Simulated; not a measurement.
# Tb (P6_3/mmc): electron–phonon coupling and resistivity

Wanted: the electron–phonon coupling λ, α²F(ω) and the phonon-limited resistivity of Tb (P6_3/mmc), on meshes from cheap to dear.

Calculated with an electronic-structure code; DFT PBE, scalar-relativistic, plane waves, norm-conserving pseudopotentials, 4f of the trivalent lanthanide in the core.

## (1) The starting structure

The structure is hexagonal, space group P6_3/mmc (No. 194). The conventional cell has a = 3.594 Å, b = 3.594 Å, c = 17.441 Å, α = 90.00°, β = 90.00°, γ = 120.00°. Tb has 12 Tb at 3.56 to 3.59 Å nearest. Tb has 12 Tb at 3.58 to 3.59 Å nearest.

## (2) Relaxation

Lattice constant and positions set the bands and the force constants, so the cell is relaxed first.

The input, input.yaml:

```yaml
crystal:
  lattice:
    - [3.5937197246, 0.0, 0.0]
    - [-1.7968598623, 3.1122525756, 0.0]
    - [0.0, 0.0, 17.44058705]
  atoms:
    - { symbol: Tb, position: [0.66666667, 0.33333333, 0.91723862] }
    - { symbol: Tb, position: [0.0, 0.0, 0.25] }
    - { symbol: Tb, position: [0.66666667, 0.33333333, 0.58276138] }
    - { symbol: Tb, position: [0.33333333, 0.66666667, 0.41723862] }
    - { symbol: Tb, position: [0.0, 0.0, 0.75] }
    - { symbol: Tb, position: [0.33333333, 0.66666667, 0.08276138] }
kpoints:
  mp_grid: { grid: [9, 9, 2] }
hamiltonian:
  xc: pbe
  pseudopotentials:
    kind: nc
    paw: { Tb: "pseudopotentials/pbe/nc/lanthanide_3plus/Tb.nc.paw" }
scf:
  occupations: { method: gaussian, width: 0.1 }
output:
  forces: true
  stress: true
  eigenvalues: true
relax:
  adjacent_minimum: "off"
  f_tol: 0.005
  max_steps: 80
  cell: { stress_tol: 0.05 }
```

The run is started by

```
> dft run input.yaml --threads 8 --pin off --max-ram 20480MiB --backend cpu --events-out ev --progress --plain --runs-dir out
```

Numbers of over 12 decimals in the logs are rounded to 6 here.

The log of the run:

```text
Engine: dft, aarch64-unknown-linux-gnu
Pseudopotentials: kind: nc
Pseudopotential: Tb, nc, valence charge 11, recommended cutoff 680.284656 eV (normal), <dir>
Functional definition: PBE
  parameter kappa = 0.804
  parameter beta = 0.066725
  exchange = pbe_x(kappa = kappa, mu = beta*pi^2/3)
  correlation = pbe_c(beta = beta)
Crystal: 6 atoms, lattice volume = 195.065 Å³
Basis set: ecut = 680.284656 eV, 7917 PW (Γ), exchange–correlation on 64×64×300 points (8 copies of the dense FFT grid, shifted against one another)
Bands: 40, of which v1, the nominal top of the filled ones, is band 33 counted from 1 (32 counted from 0)
Symmetry: 24 space group operations
Space group: P63/mmc (ITA 194), of the structure as read, at distance tolerance 5.8e-5 Å
k-points: 24 of 162
Non-local potential: Tb, projectors of the file, l = 0: 2, l = 1: 2, l = 2: 2, l = 3: 1
Initial density: superposition of atomic densities (chi_scale 0.1, normalization cell)
Initial wavefunctions: pseudopotential atomic-orbital guess
Functional: x = pbe(κ = 0.804, μ = 0.219515), c = pbe(β = 0.066725)
SCF iter   1: F=—  HF=-6962.739183 eV  |F-HF|=—  |Δ(HF+E_count)|=         —  Δρ=1.01e-2  dr2=3.02e-1  ethr=3.10e-3  ⟨swp⟩=7.0  Hψ=3866  notcnv=0
preconditioner: auto → Kerker (q_TF=auto, 2.277 Å⁻¹)  [metal: Δε(μ)=0.013 eV  Ē_g=2.195 eV  σ=0.100 eV  W_gap=0.08  n_scr=42 (ndim 8)  ℏωp=11.3 eV  f_vac=0.000  D(μ)=7.71/eV (n_scr^D=68)]
SCF iter   2: F=—  HF=-6962.694216 eV  |F-HF|=—  |Δ(HF+E_count)|=   4.50e-2  Δρ=6.70e-3  dr2=1.35e-1  ethr=4.58e-4  ⟨swp⟩=2.0  Hψ=1251  notcnv=0  defer=2
SCF iter   3: F=—  HF=-6962.667568 eV  |F-HF|=—  |Δ(HF+E_count)|=   2.66e-2  Δρ=1.20e-3  dr2=2.29e-3  ethr=2.05e-4  ⟨swp⟩=2.7  Hψ=1767  notcnv=0  defer=2
SCF iter   4: F=—  HF=-6962.666994 eV  |F-HF|=—  |Δ(HF+E_count)|=   5.75e-4  Δρ=2.92e-4  dr2=2.06e-4  ethr=3.47e-6  ⟨swp⟩=2.1  Hψ=1722  notcnv=0  defer=2
SCF iter   5: F=—  HF=-6962.667006 eV  |F-HF|=—  |Δ(HF+E_count)|=   1.23e-5  Δρ=6.11e-5  dr2=1.07e-5  ethr=3.13e-7  ⟨swp⟩=1.4  Hψ=957  notcnv=0  defer=2
SCF iter   6: F=—  HF=-6962.667203 eV  |F-HF|=—  |Δ(HF+E_count)|=   1.97e-4  Δρ=1.06e-5  dr2=2.49e-7  ethr=1.62e-8  ⟨swp⟩=3.2  Hψ=1783  notcnv=0  defer=14
SCF iter   7: F=-6962.667203 eV  HF=-6962.667203 eV  |F-HF|=1.34e-9  |Δ(HF+E_count)|=   3.14e-8  Δρ=2.06e-6  dr2=7.91e-9  ethr=1.52e-10  ⟨swp⟩=15.6  Hψ=4803  notcnv=0
SCF 1 converged in 7 iterations: F = -6962.667203 eV  dr2 = 7.91e-9
relax step   1: F+E_penalty+E_count = -6962.66720340 eV  Δ(F+E_penalty+E_count) = +0.000e0 eV  max|allowed force component| = 8.745e-2 eV/Å  Δτ_max = 0.0000 Å  P = -1.024 GPa  Ω = 195.065 Å³  (7 SCF iters, dr2 threshold 1.00e-7 eV, accepted)
Crystal: 6 atoms, lattice volume = 189.469 Å³
Basis set: ecut = 680.284656 eV, 7627 PW (Γ), exchange–correlation on 64×64×300 points (8 copies of the dense FFT grid, shifted against one another)
Initial density: handed on by an earlier stage of this run
Initial wavefunctions: those handed on with the density
iter 1 solved again at ethr=2.10e-4 eV; its pass at ethr=3.10e-3 eV (dr2=1.38e-1 eV) is discarded
SCF iter   1: F=—  HF=-6962.695448 eV  |F-HF|=—  |Δ(HF+E_count)|=         —  Δρ=2.39e-3  dr2=1.40e-1  ethr=2.10e-4  ⟨swp⟩=1.5  Hψ=5022  notcnv=0
preconditioner: auto → Kerker (q_TF=auto, 2.289 Å⁻¹)  [metal: Δε(μ)=0.011 eV  Ē_g=2.201 eV  σ=0.100 eV  W_gap=0.06  n_scr=42 (ndim 8)  ℏωp=11.4 eV  f_vac=0.000  D(μ)=7.52/eV (n_scr^D=68)]
SCF iter   2: F=—  HF=-6962.687450 eV  |F-HF|=—  |Δ(HF+E_count)|=   8.00e-3  Δρ=7.98e-4  dr2=1.18e-2  ethr=2.10e-4  ⟨swp⟩=1.2  Hψ=970  notcnv=0
SCF iter   3: F=—  HF=-6962.686546 eV  |F-HF|=—  |Δ(HF+E_count)|=   9.04e-4  Δρ=2.81e-4  dr2=3.96e-4  ethr=1.79e-5  ⟨swp⟩=1.9  Hψ=1061  notcnv=0
SCF iter   4: F=—  HF=-6962.686693 eV  |F-HF|=—  |Δ(HF+E_count)|=   1.47e-4  Δρ=5.21e-5  dr2=2.49e-5  ethr=6.00e-7  ⟨swp⟩=3.1  Hψ=1678  notcnv=0
SCF iter   5: F=—  HF=-6962.686691 eV  |F-HF|=—  |Δ(HF+E_count)|=   1.75e-6  Δρ=1.70e-5  dr2=3.36e-6  ethr=3.78e-8  ⟨swp⟩=2.0  Hψ=1152  notcnv=0
SCF iter   6: F=-6962.686691 eV  HF=-6962.686691 eV  |F-HF|=2.96e-8  |Δ(HF+E_count)|=   2.99e-7  Δρ=3.02e-6  dr2=4.52e-8  ethr=9.09e-10  ⟨swp⟩=9.5  Hψ=4753  notcnv=0
SCF 2 converged in 6 iterations: F = -6962.686691 eV  dr2 = 4.52e-8
relax step   2: F+E_penalty+E_count = -6962.68669061 eV  Δ(F+E_penalty+E_count) = -1.949e-2 eV  max|allowed force component| = 1.969e-2 eV/Å  Δτ_max = 0.0217 Å  P = +0.137 GPa  Ω = 189.469 Å³  energy of the carried Pulay correction = +4.794e-4 eV  (6 SCF iters, dr2 threshold 6.00e-7 eV, accepted)
Crystal: 6 atoms, lattice volume = 190.104 Å³
Basis set: ecut = 680.284656 eV, 7663 PW (Γ), exchange–correlation on 64×64×300 points (8 copies of the dense FFT grid, shifted against one another)
iter 1 solved again at ethr=6.95e-6 eV; its pass at ethr=3.10e-3 eV (dr2=4.59e-3 eV) is discarded
SCF iter   1: F=—  HF=-6962.687153 eV  |F-HF|=—  |Δ(HF+E_count)|=         —  Δρ=4.33e-4  dr2=4.68e-3  ethr=6.95e-6  ⟨swp⟩=2.3  Hψ=4848  notcnv=0
preconditioner: auto → Kerker (q_TF=auto, 2.287 Å⁻¹)  [metal: Δε(μ)=0.002 eV  Ē_g=2.199 eV  σ=0.100 eV  W_gap=0.01  n_scr=42 (ndim 8)  ℏωp=11.4 eV  f_vac=0.000  D(μ)=7.60/eV (n_scr^D=68)]
SCF iter   2: F=—  HF=-6962.686886 eV  |F-HF|=—  |Δ(HF+E_count)|=   2.67e-4  Δρ=1.40e-4  dr2=4.00e-4  ethr=6.95e-6  ⟨swp⟩=1.1  Hψ=964  notcnv=0
SCF iter   3: F=—  HF=-6962.686862 eV  |F-HF|=—  |Δ(HF+E_count)|=   2.43e-5  Δρ=4.95e-5  dr2=1.31e-5  ethr=6.06e-7  ⟨swp⟩=1.5  Hψ=1011  notcnv=0
SCF iter   4: F=—  HF=-6962.687050 eV  |F-HF|=—  |Δ(HF+E_count)|=   1.89e-4  Δρ=1.07e-5  dr2=1.67e-6  ethr=1.98e-8  ⟨swp⟩=3.2  Hψ=1698  notcnv=0
SCF iter   5: F=—  HF=-6962.687050 eV  |F-HF|=—  |Δ(HF+E_count)|=   1.01e-7  Δρ=3.51e-6  dr2=1.80e-7  ethr=2.54e-9  ⟨swp⟩=1.9  Hψ=1104  notcnv=0
SCF iter   6: F=-6962.687050 eV  HF=-6962.687050 eV  |F-HF|=1.30e-9  |Δ(HF+E_count)|=   1.43e-8  Δρ=6.20e-7  dr2=1.93e-9  ethr=7.83e-11  ⟨swp⟩=7.5  Hψ=4272  notcnv=0
SCF 3 converged in 6 iterations: F = -6962.687050 eV  dr2 = 1.93e-9
relax step   3: F+E_penalty+E_count = -6962.68705022 eV  Δ(F+E_penalty+E_count) = -3.596e-4 eV  max|allowed force component| = 6.479e-4 eV/Å  Δτ_max = 0.0038 Å  P = -0.005 GPa  Ω = 190.104 Å³  energy of the carried Pulay correction = +4.243e-4 eV  (6 SCF iters, dr2 threshold 5.17e-8 eV, accepted)
Initial wavefunctions: pseudopotential atomic-orbital guess (no wavefunctions were taken with the density)
iter 1 solved again at ethr=1.86e-7 eV; its pass at ethr=3.10e-3 eV (dr2=1.22e-4 eV) is discarded
SCF iter   1: F=—  HF=-6962.686545 eV  |F-HF|=—  |Δ(HF+E_count)|=         —  Δρ=1.82e-5  dr2=4.76e-8  ethr=1.86e-7  ⟨swp⟩=7.2  Hψ=7546  notcnv=2
eigensolver tolerance schedule: the retry pair's looser diagonalisation over-reported the residual by 2571.54 of it (diagonalisation noise at 0.18 of the residual, at the tolerance the schedule requests for it); recorded, not acted on — ethr = c·dr2/N_el stays at c = 1.0e-1
preconditioner: auto → Kerker (q_TF=auto, 2.287 Å⁻¹)  [metal: Δε(μ)=0.009 eV  Ē_g=2.198 eV  σ=0.100 eV  W_gap=0.05  n_scr=42 (ndim 8)  ℏωp=11.4 eV  f_vac=0.000  D(μ)=7.60/eV (n_scr^D=68)]
SCF iter   2: F=—  HF=-6962.686736 eV  |F-HF|=—  |Δ(HF+E_count)|=   1.92e-4  Δρ=9.51e-6  dr2=1.84e-8  ethr=7.21e-11  ⟨swp⟩=4.0  Hψ=2223  notcnv=0
SCF iter   3: F=—  HF=-6962.686736 eV  |F-HF|=—  |Δ(HF+E_count)|=   4.58e-8  Δρ=2.82e-6  dr2=1.17e-9  ethr=2.79e-11  ⟨swp⟩=2.6  Hψ=1754  notcnv=0
SCF iter   4: F=—  HF=-6962.686736 eV  |F-HF|=—  |Δ(HF+E_count)|=   4.74e-9  Δρ=1.40e-7  dr2=3.21e-10  ethr=1.77e-12  ⟨swp⟩=2.0  Hψ=1628  notcnv=0
SCF iter   5: F=-6962.686736 eV  HF=-6962.686736 eV  |F-HF|=2.46e-11  |Δ(HF+E_count)|=  2.00e-11  Δρ=4.12e-8  dr2=2.75e-11  ethr=1.00e-12  ⟨swp⟩=5.3  Hψ=3943  notcnv=0
SCF 4 converged in 5 iterations: F = -6962.686736 eV  dr2 = 2.75e-11
relax step   4: F+E_penalty+E_count = -6962.68673621 eV  Δ(F+E_penalty+E_count) = +3.140e-4 eV  max|allowed force component| = 6.663e-4 eV/Å  Δτ_max = 0.0000 Å  P = -0.012 GPa  Ω = 190.104 Å³  stress off target by 1.44e-2 GPa  SCF on the basis re-selected at this cell (its energy is not comparable with the rows above)  (5 SCF iters)
basis re-selected at this cell: Δ(F+E_penalty+E_count) = +3.140e-4 eV, ΔP = -0.007 GPa vs the last step (what re-selecting the basis moved, of the pressure what is left beyond the Pulay correction that the steps carried, after the strain that the cell walked since its last selection, with what the two solves' SCF thresholds leave and, on support functions, any second-order correction that the steps lacked; it is no m [...]
SCF converged after 5 iterations
Free energy (F): -6962.686736 eV
Harris-Foulkes:  -6962.686736 eV  (|F-HF|=2.46e-11)
Internal energy: -6962.648722 eV  (E = F + TS)
E sigma→0 (E₀):  -6962.667729 eV
Entropy (-TS):   -0.038014 eV (-6.336 meV/atom)
Fermi energy:    10.523473 eV
--- Per-component energies (eV) ---
  E_band       = -691.198326
  E_kinetic    = 1684.467389
  E_local      = -3231.485516  (includes V_loc(G=0)·N_el)
  E_nonlocal   = 189.609910
  E_hartree    = 924.056453
  E_xc         = -1758.401751
  E_vxc        = -1181.903001  (∫ρ·V_xc dr)
  E_ewald      = -4770.895207
  E_smearing   = -0.038014  (= −TS)
  E_closure    = 0.000000  (closes the sum)
  Σ components = -6962.686736   (vs F -6962.686736, Δ=0.00e0)
--- Forces (eV/Å), atoms counted from 1 ---
  atom   1  Tb     0.00000000     0.00000000     0.00066629
  atom   2  Tb     0.00000000     0.00000000    -0.00000000
  atom   3  Tb     0.00000000     0.00000000    -0.00066629
  atom   4  Tb     0.00000000    -0.00000000     0.00066629
  atom   5  Tb     0.00000000     0.00000000     0.00000000
  atom   6  Tb     0.00000000    -0.00000000    -0.00066629
  max |Σ_I F_I| component: 1.54e-33 eV/Å
--- Stress (GPa, compression-positive) ---
       -0.010736      -0.000000       0.000000
       -0.000000      -0.010736      -0.000000
        0.000000      -0.000000      -0.014384
  P = ⅓ Tr σ = -0.0120 GPa (-0.120 kbar)
--- Band table (eV; the first three rows and the last of 24) ---
  k-point 0: bands = [... 29 lower, 8.2997, 11.1580, 11.2315, 11.6831, 11.7322, 11.7400, 12.1459, 12.1459, ... 3 higher]
  k-point 1: bands = [... 29 lower, 8.1971, 11.2986, 11.2986, 11.4833, 11.4833, 12.1636, 12.1636, 12.1636, ... 3 higher]
  k-point 2: bands = [... 29 lower, 8.6078, 10.8823, 11.0191, 11.2462, 11.4368, 11.5602, 11.7678, 11.9781, ... 3 higher]
  k-point 23: bands = [... 29 lower, 9.9279, 10.0094, 10.0094, 10.0783, 10.0783, 10.1731, 10.1731, 11.1926, ... 3 higher]
--- Relaxed structure (3 steps of the walk, 3 accepted, 1 SCFs on fresh bases) ---
  F+E_penalty+E_count = -6962.68673621 eV   max|allowed force component| = 6.663e-4 eV/Å   (the final SCF, on the basis selected at the relaxed cell)
  cell:  # Å, volume = 190.1039 Å³
    - [3.562073, 0, 0.0]
    - [-1.781036, 3.084846, 0]
    - [0.0, 0, 17.300349]
  atoms:
    - { symbol: Tb, position: [0.666667, 0.333333, 0.916211] }
    - { symbol: Tb, position: [0, 0, 0.25] }
    - { symbol: Tb, position: [0.666667, 0.333333, 0.583789] }
    - { symbol: Tb, position: [0.333333, 0.666667, 0.416211] }
    - { symbol: Tb, position: [0, 0, 0.75] }
    - { symbol: Tb, position: [0.333333, 0.666667, 0.083789] }
```

It took 10 s on 8 threads of Arm Neoverse V2, shared host; peak memory 1.1 GiB; 74 s of CPU time.

This run has no spin polarisation, although Tb can carry a moment.

Relaxation path:

| step | energy less that of the first step (eV) | largest force component (eV/Å) | pressure (GPa) | volume (Å³) |
| --- | --- | --- | --- | --- |
| 1 | 0.0000 | 0.0874 | -1.02 | 195.07 |
| 2 | -0.0195 | 0.0197 | 0.14 | 189.47 |
| 3 | -0.0198 | 0.0006 | 0.00 | 190.10 |
| 4* | -0.0195 | 0.0007 | -0.01 | 190.10 |

Relaxation steps marked * repeat the geometry before them on a plane-wave basis chosen anew for their cell, so energy and pressure can jump there.

The run keeps the 24 symmetry operations that it works with, so distortions that break them were not tested.

| conventional cell, symmetrised | before | after | change |
| --- | --- | --- | --- |
| a (Å) | 3.594 | 3.562 | -0.9 % |
| b (Å) | 3.594 | 3.562 | -0.9 % |
| c (Å) | 17.441 | 17.300 | -0.8 % |
| volume (Å³/atom) | 32.51 | 31.68 | -2.5 % |

The atoms that moved most (Å, as changes of fractional coordinates times the final cell):

| atom | dx | dy | dz | length |
| --- | --- | --- | --- | --- |
| Tb6 | 0.000 | 0.000 | 0.018 | 0.018 |
| Tb4 | 0.000 | 0.000 | -0.018 | 0.018 |
| Tb3 | 0.000 | 0.000 | 0.018 | 0.018 |
| Tb1 | 0.000 | 0.000 | -0.018 | 0.018 |

The relaxed structure:

```xyz
6
Lattice="3.5621 0.0000 0.0000 -1.7810 3.0848 0.0000 0.0000 0.0000 17.3003" Properties=species:S:1:pos:R:3 pbc="T T T"
Tb    1.7810    1.0283   15.8508
Tb    0.0000    0.0000    4.3251
Tb    1.7810    1.0283   10.0997
Tb    0.0000    2.0566    7.2006
Tb    0.0000    0.0000   12.9753
Tb    0.0000    2.0566    1.4496
```

Numbers from this step:

```
pressure          : -0.01195 GPa
volume per atom   : 31.68 Å³/atom
metallic on mesh  : yes
gap on the k-mesh : 0 eV
```

The largest force is now 6.7e-4 eV/Å and the largest stress component 0.014 GPa.

## (3) Relaxing tightly for phonons

Residual forces and stress shift phonon frequencies, so the cell is relaxed again, with tight thresholds and the mesh and smearing of this input.

input.yaml, the sections that differ from step 2:

```yaml
crystal:
  lattice:
    - [3.5620729948, 0.0, 0.0]
    - [-1.7810364974, 3.0848457037, 0.0]
    - [0.0, 0.0, 17.3003490571]
  atoms:
    - { symbol: Tb, position: [0.6666666667, 0.3333333333, 0.9162112474] }
    - { symbol: Tb, position: [0.0, 0.0, 0.25] }
    - { symbol: Tb, position: [0.6666666667, 0.3333333333, 0.5837887526] }
    - { symbol: Tb, position: [0.3333333333, 0.6666666667, 0.4162112474] }
    - { symbol: Tb, position: [0.0, 0.0, 0.75] }
    - { symbol: Tb, position: [0.3333333333, 0.6666666667, 0.0837887526] }
scf:
  occupations: { method: methfessel_paxton, width: 0.2 }
relax:
  adjacent_minimum: "off"
  f_tol: 0.001
  max_steps: 60
  cell: { stress_tol: 0.01 }
# kpoints, hamiltonian, output: as in step 2
```

The log of the run:

```text
[the first part of the log is left out]
  E_closure    = -0.000000  (closes the sum)
  Σ components = -6962.664457   (vs F -6962.664457, Δ=0.00e0)
--- Forces (eV/Å), atoms counted from 1 ---
  atom   1  Tb     0.00000000     0.00000000     0.00033066
  atom   2  Tb     0.00000000     0.00000000     0.00000000
  atom   3  Tb    -0.00000000     0.00000000    -0.00033066
  atom   4  Tb     0.00000000    -0.00000000     0.00033066
  atom   5  Tb     0.00000000    -0.00000000     0.00000000
[...]
--- Relaxed structure (2 steps of the walk, 2 accepted, 1 SCFs on fresh bases) ---
[...]
cell:  # Å, volume = 189.9317 Å³
    - [3.561198, 0.0, 0.0]
    - [-1.780599, 3.084088, 0.0]
    - [0.0, 0.0, 17.293169]
  atoms:
    - { symbol: Tb, position: [0.666667, 0.333333, 0.916200] }
    - { symbol: Tb, position: [0, 0, 0.25] }
    - { symbol: Tb, position: [0.666667, 0.333333, 0.583800] }
    - { symbol: Tb, position: [0.333333, 0.666667, 0.416200] }
    - { symbol: Tb, position: [0, 0, 0.75] }
    - { symbol: Tb, position: [0.333333, 0.666667, 0.083800] }
[key lines of the parts left out:]
P = ⅓ Tr σ = 0.0048 GPa (0.048 kbar)
```

It took 7.5 s on 8 threads; peak memory 1.1 GiB; 55 s of CPU time.

Little changed from the start: no atom moved by 0.005 Å and no cell edge by 0.1 %.

Numbers from this step:

```yaml
pressure: 0.004812 GPa
volume_per_atom: 31.66 Å³/atom
```

The largest force is now 3.3e-4 eV/Å and the largest stress component 0.0050 GPa, small enough for phonons.

[end of part 1 of 3]

[Logs are printed without paths, hosts, clocks, repeated set-up lines and the standing remarks that a program may print on its own settings, such as how far it seeks lower states.]

[Hosts, paths, dates, database ids (printed as entryN), source tags and the programs' standing remarks are cut or masked in the printed files.]
